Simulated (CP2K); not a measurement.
## Inner-shell spectrum of acetaldoxime

Aim: the absorption lines of gas-phase acetaldoxime (N K and C K edges), atom by atom, and how they depend on functional, basis and the core-level correction.

Main program and level: CP2K 2026.2; linear-response TDDFT with core-valence separation, all-electron GAPW.

**1. The structure**

Bond lengths: C1–C2 1.500 Å, C2–N3 1.298 Å, N3–O4 1.397 Å, C1–H5 1.090 Å, C1–H6 1.093 Å, C1–H7 1.094 Å, C2–H8 1.103 Å, O4–H9 0.975 Å. Angles: C1–C2–N3 127.2°, C1–C2–H8 115.8°, N3–C2–H8 117.0°, C2–C1–H5 113.4°, C2–C1–H6 108.4°, C2–C1–H7 108.4°, H5–C1–H6 109.1°, H5–C1–H7 109.1°, H6–C1–H7 108.2°, C2–N3–O4 111.6°, N3–O4–H9 102.4°.

**2. Geometry**

The start structure is a rough guess, built from the bonding pattern.

The input, run.inp:

```
&GLOBAL
  PROJECT mol
  RUN_TYPE GEO_OPT
  PRINT_LEVEL LOW
  PREFERRED_DIAG_LIBRARY SCALAPACK
&END GLOBAL
&MOTION
  &GEO_OPT
    OPTIMIZER BFGS
    MAX_ITER 60
    MAX_FORCE 6.0E-4
    MAX_DR 6.0E-3
    RMS_DR 3.0E-3
  &END GEO_OPT
&END MOTION
&FORCE_EVAL
  &DFT
    BASIS_SET_FILE_NAME BASIS_MOLOPT_UZH
    POTENTIAL_FILE_NAME POTENTIAL_UZH
    CHARGE 0
    &MGRID
      CUTOFF 320
      REL_CUTOFF 40
    &END MGRID
    &SCF
      EPS_SCF 1.0E-6
      MAX_SCF 60
    &END SCF
    &XC
      &XC_FUNCTIONAL PBE
      &END XC_FUNCTIONAL
    &END XC
  &END DFT
  &SUBSYS
    &CELL
      ABC 12 12 12
      PERIODIC XYZ
    &END CELL
    &TOPOLOGY
      &CENTER_COORDINATES
      &END CENTER_COORDINATES
    &END TOPOLOGY
    &COORD
      C    -1.042400    0.255000    0.233700
      C    -0.017300   -0.789500   -0.096800
      N     1.248700   -0.604100   -0.317900
      O     1.597200    0.744800   -0.214000
      H    -0.631600    1.263900    0.282400
      H    -1.826200    0.223300   -0.528100
      H    -1.492800    0.004300    1.198100
      H    -0.389900   -1.826000   -0.156400
      H     2.554400    0.728300   -0.401000
    &END COORD
    &KIND C
      BASIS_SET TZV2P-MOLOPT-PBE-GTH-q4
      POTENTIAL GTH-PBE-q4
    &END KIND
    &KIND N
      BASIS_SET TZV2P-MOLOPT-PBE-GTH-q5
      POTENTIAL GTH-PBE-q5
    &END KIND
    &KIND O
      BASIS_SET TZV2P-MOLOPT-PBE-GTH-q6
      POTENTIAL GTH-PBE-q6
    &END KIND
    &KIND H
      BASIS_SET TZV2P-MOLOPT-PBE-GTH-q1
      POTENTIAL GTH-PBE-q1
    &END KIND
  &END SUBSYS
&END FORCE_EVAL
```

The run is started by

```sh
> OMP_NUM_THREADS=2 cp2k.psmp -i run.inp -o run.out
```

Numbers of over 12 decimals in the logs are rounded to 6 here.

Log:

```text
 [... set-up and first SCF ...]
    16 DIIS/Diag.  0.35E-06    1.0     0.00000041       -40.2645618528 -1.48E-12
  *** SCF run converged in    16 steps ***
  Electronic density on regular grids:        -24.0000000035       -0.0000000035
  Core density on regular grids:               23.9999999987       -0.0000000013
  Total charge density on r-space grids:       -0.0000000049
  Total charge density g-space grids:          -0.0000000049
  Overlap energy of the core charge distribution:               1.39282e-06
[...]
Total charge density on r-space grids:        0.0000000340
  Total charge density g-space grids:           0.0000000340
  Overlap energy of the core charge distribution:               1.42058e-06
  Self energy of the core charge distribution:               -100.084128
  Core Hamiltonian energy:                                     29.837996
  Hartree energy:                                              41.216318
  Exchange-correlation energy:                                -11.236798
  Total energy:                                               -40.266610
 ENERGY| Total FORCE_EVAL ( QS ) energy [hartree]            -40.266610
```

Wall time 2.8 min (2 threads of Arm Neoverse V1, shared host); peak memory 0.99 GiB; 4.7 min of CPU time.

The optimisation converged. Bond lengths (Å): C1–C2 1.496, C2–N3 1.285, N3–O4 1.426, C–H 1.094 to 1.100, O–H 0.973.

**3. N K edge, PBEh(45%), aug-cc-pVDZ**

One atom of each bonding pattern is excited: N3 (bonded to C and O).

The input, run.inp:

```
&GLOBAL
  PROJECT mol
  RUN_TYPE ENERGY
  PRINT_LEVEL LOW
  PREFERRED_DIAG_LIBRARY SCALAPACK
&END GLOBAL
&FORCE_EVAL
  &DFT
    BASIS_SET_FILE_NAME EMSL_BASIS_SETS
    POTENTIAL_FILE_NAME POTENTIAL
    AUTO_BASIS RI_XAS MEDIUM
    CHARGE 0
    &MGRID
      CUTOFF 300
      REL_CUTOFF 50
      NGRIDS 5
    &END MGRID
    &QS
      METHOD GAPW
    &END QS
    &POISSON
      PERIODIC NONE
      PSOLVER WAVELET
    &END POISSON
    &SCF
      SCF_GUESS ATOMIC
      EPS_SCF 1.0E-07
      MAX_SCF 60
    &END SCF
    &XC
      &XC_FUNCTIONAL
        &HYB_GGA_XC_PBEH
          _BETA 0.45
        &END HYB_GGA_XC_PBEH
      &END XC_FUNCTIONAL
      &HF
        FRACTION 0.45
        &MEMORY
          MAX_MEMORY 3600
        &END MEMORY
      &END HF
    &END XC
    &XAS_TDP
      &DONOR_STATES
        DEFINE_EXCITED BY_INDEX
        ATOM_LIST 3
        STATE_TYPES 1s
        N_SEARCH 4
        LOCALIZE
      &END DONOR_STATES
      TAMM_DANCOFF T
      N_EXCITED 30
      GRID N 150 200
      &KERNEL
        RI_REGION 3
        &XC_FUNCTIONAL
          &HYB_GGA_XC_PBEH
            _BETA 0.45
          &END HYB_GGA_XC_PBEH
        &END XC_FUNCTIONAL
        &EXACT_EXCHANGE
          FRACTION 0.45
        &END EXACT_EXCHANGE
      &END KERNEL
    &END XAS_TDP
    &LOCALIZE
    &END LOCALIZE
  &END DFT
  &SUBSYS
    &CELL
      ABC 13 13 13
      PERIODIC NONE
    &END CELL
    &TOPOLOGY
      &CENTER_COORDINATES
      &END CENTER_COORDINATES
    &END TOPOLOGY
    &COORD
      C    -1.051540    0.251837    0.242728
      C    -0.023113   -0.782058   -0.090226
      N     1.230286   -0.616578   -0.322055
      O     1.604289    0.756514   -0.235998
      H    -0.614275    1.253300    0.287205
      H    -1.854823    0.245075   -0.509407
      H    -1.521948    0.022114    1.210734
      H    -0.324929   -1.831714   -0.154033
      H     2.556054    0.701510   -0.428947
    &END COORD
    &KIND C
      BASIS_SET aug-cc-pVDZ
      POTENTIAL ALL
    &END KIND
    &KIND N
      BASIS_SET aug-cc-pVDZ
      POTENTIAL ALL
    &END KIND
    &KIND O
      BASIS_SET aug-cc-pVDZ
      POTENTIAL ALL
    &END KIND
    &KIND H
      BASIS_SET aug-cc-pVDZ
      POTENTIAL ALL
    &END KIND
  &END SUBSYS
&END FORCE_EVAL
```

Log:

```text
[banner, memory and clock lines left out]
 [... set-up lines ...]
 [... banner ...]
 TOTAL NUMBERS AND MAXIMUM NUMBERS
  Total number of            - Atomic kinds:                                   4
                             - Atoms:                                          9
                             - Shell sets:                                    57
                             - Shells:                                        61
                             - Primitive Cartesian functions:                103
                             - Cartesian basis functions:                    145
                             - Spherical basis functions:                    137
  Maximum angular momentum of the orbital basis functions:                     2
 SCF PARAMETERS         Density guess:                                    ATOMIC
                        max_scf:                                              60
                        max_scf_history:                                       0
                        max_diis:                                              4
                        eps_scf:                                        1.00E-07
                        eps_scf_history:                                0.00E+00
                        eps_diis:                                       1.00E-01
                        eps_eigval:                                     1.00E-05
                        level_shift [a.u.]:                             0.000000
                        Mixing method:                           DIRECT_P_MIXING
                        No outer SCF
 Extrapolation method: initial_guess
 Number of electrons:                                                         32
 Number of occupied orbitals:                                                 16
 Number of molecular orbitals:                                                16
 Number of orbital functions:                                                137
 Number of independent orbital functions:                                    137
 SCF WAVEFUNCTION OPTIMIZATION
  Step     Update method      Time    Convergence         Total energy    Change
     1 P_Mix/Diag. 0.40E+00    9.0     0.43578188      -209.7039968717 -2.10E+02
     2 P_Mix/Diag. 0.40E+00    2.5     0.26982206      -209.2588888548  4.45E-01
     3 P_Mix/Diag. 0.40E+00    2.5     0.17358781      -209.0768726615  1.82E-01
     4 P_Mix/Diag. 0.40E+00    2.5     0.11089189      -209.0006606501  7.62E-02
     5 P_Mix/Diag. 0.40E+00    2.4     0.07044673      -208.9672801560  3.34E-02
     6 DIIS/Diag.  0.44E-02    2.4     0.04911621      -208.9518494006  1.54E-02
     7 DIIS/Diag.  0.70E-03    2.4     0.00150689      -208.9355793130  1.63E-02
     8 DIIS/Diag.  0.62E-03    2.4     0.00059379      -208.9355808336 -1.52E-06
     9 DIIS/Diag.  0.27E-03    2.4     0.00024961      -208.9355811509 -3.17E-07
    10 DIIS/Diag.  0.82E-04    2.4     0.00002786      -208.9355812625 -1.12E-07
    11 DIIS/Diag.  0.34E-04    2.4     0.00001645      -208.9355812666 -4.11E-09
    12 DIIS/Diag.  0.14E-04    2.5     0.00000530      -208.9355812669 -3.53E-10
    13 DIIS/Diag.  0.41E-05    2.5     0.00000177      -208.9355812670 -8.94E-11
    14 DIIS/Diag.  0.68E-06    2.5     0.00000041      -208.9355812670 -1.03E-11
    15 DIIS/Diag.  0.57E-06    2.5     0.00000023      -208.9355812670 -1.99E-13
    16 DIIS/Diag.  0.22E-06    2.5     0.00000009      -208.9355812670 -2.56E-13
  *** SCF run converged in    16 steps ***
  Electronic density on regular grids:        -24.5299889572        7.4700110428
  Core density on regular grids:               32.0000000000       -0.0000000000
  Hard and soft densities (Lebedev):         -146.8420255377     -139.3720141355
  Total Rho_soft + Rho1_hard - Rho1_soft      -32.0000003594
  Total charge density (r-space):              -0.0000003594
  Total Rho_soft + Rho0_soft (g-space):        -0.0000004146
  Overlap energy of the core charge distribution:               4.52087e-06
  Self energy of the core charge distribution:               -185.987560
  Core Hamiltonian energy:                                    -26.267585
  Hartree energy:                                              64.279124
  Exchange-correlation energy:                                 -6.829271
  Hartree-Fock Exchange energy:                               -12.088490
  GAPW| Exc from hard and soft atomic rho1:                    -8.974650
  GAPW| local Eh = 1 center integrals:                        -33.067154
  Total energy:                                              -208.935581
  !===========================================================================!
  !                              XAS TDP                                      !
  !    Starting TDDFPT driven X-rays absorption spectroscopy calculations     !
  !===========================================================================!
  # Create and initialize the XAS_TDP environment
 LOCALIZE| The spread relative to a set of orbitals is computed
 LOCALIZE| Orbitals to be localized: Those with index between          1 and        4
 LOCALIZE| Spread defined by the Berry phase operator
 LOCALIZE| Optimal unitary transformation generated by Jacobi algorithm
  XAS_TDP| Reference calculation: Restricted Closed-Shell Kohn-Sham
  XAS_TDP| Tamm-Dancoff Approximation (TDA): On
  XAS_TDP| Transition Dipole Representation: VELOCITY
  XAS_TDP| EPS_PGF_XAS: 1.0E-05 (= EPS_PGF_ORB)
  XAS_TDP| EPS_FILTER: 1.0E-10
  XAS_TDP| Radial Grid(s) Info: Kind,  na,  nr
                                   N, 150, 200
  XAS_TDP| RI Region's Radius:  3.00 Ang
  XAS_TDP| XC Kernel Functional(s) used for the kernel:
 [... set-up lines ...]
  XAS_TDP| Exact Exchange Kernel: Yes
  EXACT_EXCHANGE| Scale: 0.450
  EXACT_EXCHANGE| Potential : Coulomb
  EXACT_EXCHANGE| EPS_SCREENING: 1.0E-08
  XAS_TDP| Overlap matrix occupation:  1.00
  # Localizing core orbitals for better identification
    Spread Functional     sum_in -w_i ln(|z_in|^2)    sum_in w_i(1-|z_in|^2)
                          sum_in w_i(1-|z_in|^2)/n
    Initial Spread (Berry) :                 0.3215863776        0.3212885335
                                             0.0803221334
    Localization by iterative Jacobi rotation
    Localization  for spin   1 converged in      1 iterations
    Spread Functional     sum_in -w_i ln(|z_in|^2)    sum_in w_i(1-|z_in|^2)
                          sum_in w_i(1-|z_in|^2)/n
    Total Spread (Berry) :                   0.3211882775        0.3208912882
                                             0.0802228221
  # Diagonalize localized MOs wrt the KS matrix in the subspace of each excited
    atom for better donor state identification.
  # Assign the relevant subset of the    4  lowest energy MOs to excited atoms
                    Associated    Associated        Distance to   MO spread (Ang^2)
  Spin  MO index    atom index     atom kind    MO center (Ang)   -w_i ln(|z_ij|^2)
     1         2             3             N          2.027E-04           1.983E-02
  # Integrating the xc kernel on the atomic grids ...
      Excited atom, natoms in RI_REGION:
                 3                    7
  # Computing the RI 3-center Coulomb integrals ...
  # Computing the RI 3-center Exchange integrals for batch    1(/   1) of 1 atoms of kind: N
  # Start of calculations for donor state of type 1s for atom   3 of kind N
    The following localized MO(s) have been associated with the donor state(s)
    based on the overlap with the components of a minimal STO basis:
                                             Spin   MO index     overlap(sum)
                                                1          2          0.99324
    The next best overlap for spin 1 is 0.00000 for MO with index    1
    Mulliken population analysis retricted to the associated MO(s) yields:
                                                  Spin  MO index     charge
                                                     1         2      0.993
    Calculations done:
    First singlet XAS excitation energy (eV):                396.099881
  !===========================================================================!
  !     End of TDDFPT driven X-rays absorption spectroscopy calculations      !
  !===========================================================================!
 ENERGY| Total FORCE_EVAL ( QS ) energy [hartree]           -208.935581
```

Run time: 52 s. Hardware: 2 threads; peak memory 1.4 GiB.

137 basis functions. The leading line of an atom is its first one with 35 % of the strongest within 2.5 eV of its lowest line over the strength cut. The first lines with a strength over 0.0015, states within 0.01 eV together:

```csv
atom,energy (eV),states,"strength, one atom"
N3 (bonded to C and O),396.10,1,0.0561
,398.58,1,0.0563
,400.46,1,0.0048
,401.27,1,0.0021
,402.26,1,0.0032
,403.39,1,0.0028
,403.94,1,0.0054
```

On this uncorrected scale the thresholds (GW2X ionisation energy less its shift, from the run below) lie at N3 402.0 eV; lines above them are discretised continuum.

Broadened with Gaussians of full width 0.5 eV, alike atoms added (oscillator strength per eV; rows of zeros left out):

```csv
E (eV),sum
395.50,0.002
395.75,0.027
396.00,0.094
396.25,0.082
396.50,0.018
396.75,0.001
398.00,0.003
398.25,0.031
398.50,0.098
398.75,0.077
399.00,0.015
399.25,0.001
400.00,0.001
400.25,0.006
400.50,0.009
400.75,0.004
401.00,0.003
401.25,0.004
401.50,0.003
401.75,0.001
402.00,0.005
402.25,0.008
402.50,0.005
402.75,0.003
403.00,0.003
403.25,0.006
403.50,0.008
403.75,0.009
404.00,0.012
404.25,0.008
404.50,0.006
404.75,0.008
405.00,0.015
405.25,0.011
405.50,0.002
405.75,0.003
406.00,0.008
406.25,0.006
406.50,0.006
406.75,0.012
407.00,0.011
407.25,0.013
407.50,0.011
407.75,0.014
408.00,0.018
408.25,0.007
408.50,0.001
408.75,0.001
409.00,0.004
409.25,0.012
```

**4. GW2X correction, N K edge**

Changed: GW2X switched on. The orbitals of the earlier run with this functional and basis are copied in, so most of the SCF is skipped.

Edit run.inp of step 3 so:

```diff
@@ -25,3 +25,3 @@
     &SCF
-      SCF_GUESS ATOMIC
+      SCF_GUESS RESTART
       EPS_SCF 1.0E-07
@@ -64,2 +64,4 @@
       &END KERNEL
+      &GW2X
+      &END GW2X
     &END XAS_TDP
```

Log:

```text
 [... SCF ...]
 Total energy:                                              -208.935581
 [...]
  # Start of calculations for donor state of type 1s for atom   3 of kind N
    The following localized MO(s) have been associated with the donor state(s)
    based on the overlap with the components of a minimal STO basis:
                                             Spin   MO index     overlap(sum)
                                                1          2          0.99324
    The next best overlap for spin 1 is 0.00000 for MO with index    1
    Mulliken population analysis retricted to the associated MO(s) yields:
                                                  Spin  MO index     charge
                                                     1         2      0.993
    - GW2X correction for donor MO with spin  1 and MO index    2:
                             iteration                convergence (eV)
                                     1                       13.843015
                                     2                        3.554347
                                     3                        0.082903
                                     4                        0.000038
      Final GW2X shift for this donor MO (eV):   5.316917
    Calculations done:
    First singlet XAS excitation energy (eV):                401.416793
    Ionization potentials for XPS (GW2X):                    407.278905
  !===========================================================================!
  !     End of TDDFPT driven X-rays absorption spectroscopy calculations      !
  !===========================================================================!
 ENERGY| Total FORCE_EVAL ( QS ) energy [hartree]           -207.906482
```

It took 16 s on 2 threads; peak memory 1.4 GiB; 25 s of CPU time.

The closing ENERGY line (-207.906 Ha) differs from the SCF total energy (-208.936 Ha); it is printed after the GW2X step and isn't used here.

Against PBEh(45%) in aug-cc-pVDZ, the leading line moves by +5.32 eV, to 401.42 eV.

```csv
atom,GW2X shift (eV),core ionisation energy (eV),leading line (eV),term value (eV)
N3,5.32,407.28,401.42,5.86
```

(Part 1 of 2 ends here.)

[Banner, clock and machine lines of the logs are left out without a mark of their own.]

[Logs are printed without paths, hosts, clocks, repeated set-up lines and the standing remarks that a program may print on its own settings, such as how far it seeks lower states.]

[Hosts, paths, dates, database ids (printed as entryN), source tags and the programs' standing remarks are cut or masked in the printed files.]
